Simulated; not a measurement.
## Simulated STM of Al(531): cost of one run

Plane-wave DFT, PBE, built-in PAW; Tersoff-Hamann images. The cell holds 11 atoms.

Contents of input.yaml:

```yaml
crystal:
  lattice:
    - [4.96021673, 0.0, 0.0]
    - [-0.82670279, 4.89083965, 0.0]
    - [0.0, 0.0, 23.8457494633]
  atoms:
    - { symbol: Al, position: [0.77142857, 0.62857143, 0.3564576577] }
    - { symbol: Al, position: [0.02857143, 0.17142857, 0.3851661262] }
    - { symbol: Al, position: [0.28571429, 0.71428571, 0.4138745946] }
[... 2 atom lines left out ...]
    - { symbol: Al, position: [0.0643561098, 0.3149028135, 0.4993550701] }
    - { symbol: Al, position: [0.3198430823, 0.8523922156, 0.5257390913] }
    - { symbol: Al, position: [0.5927947574, 0.3909846335, 0.5571680361] }
    - { symbol: Al, position: [0.8268123748, 0.9210629022, 0.5893399993] }
    - { symbol: Al, position: [0.1144635994, 0.4636527375, 0.6127647028] }
    - { symbol: Al, position: [0.3430795821, -0.00220532, 0.6361330713] }
kpoints:
  mp_grid: { grid: [12, 12, 1] }
hamiltonian:
  xc: pbe
scf:
  occupations: { method: fermi_dirac, width: 0.05 }
  convergence: { dr2_threshold: 1.0e-09 }
  n_extra_bands: 23
efield:
  axis: 3
  dipole_correction: true
  ramp_position: 0.97
  ramp_width: 0.04
output:
  band_densities: [{ e_range: [-0.4, 0] }, { e_range: [0, 0.4] }]
  write_potential: true
  write_density: true
  volumetric_format: npy
```

On the command line:

```sh
$ dft run input.yaml --threads 2 --pin off --max-ram 3072MiB --backend cpu --events-out ev --progress --plain --runs-dir out
```

The cutoff in use is 420 eV. For reference, a run of the same kind (11 atoms, 5 k-points, 40 bands and 11,341 plane waves; 8 SCF cycles) took 6.4 s and 0.62 GiB on the same hardware.

Q: Estimate wall time and peak memory on 2 threads of Arm Neoverse V2, shared host.

A cutoff of 420 eV is a sphere of radius 10.5 Å⁻¹, so a cell of 578 Å³ holds about V·G³/6π² = 11,306 plane waves. At two electrons a band, the 33 electrons need 17 bands, and 23 more are carried. Symmetry cuts the 12×12×1 mesh from 144 to 74 points. The run has 74 k-points, 40 bands and 11,341 plane waves. Taking the work of a cycle as k-points × spins × bands × plane waves, that is 15 times the reference, or 94 s at the reference's 8 cycles. The run needed as many. One copy of the wavefunctions takes 0.5 GiB at 16 bytes a coefficient, against 0.034 GiB in the reference; grids, projectors and work arrays come on top. Measured: about 90 s, with a peak of 2 GiB. The estimate holds within 25 %.

[Logs are printed without paths, hosts, clocks, repeated set-up lines and the standing remarks that a program may print on its own settings, such as how far it seeks lower states.]

[Hosts, paths, dates, database ids (printed as entryN), source tags and the programs' standing remarks are cut or masked in the printed files.]
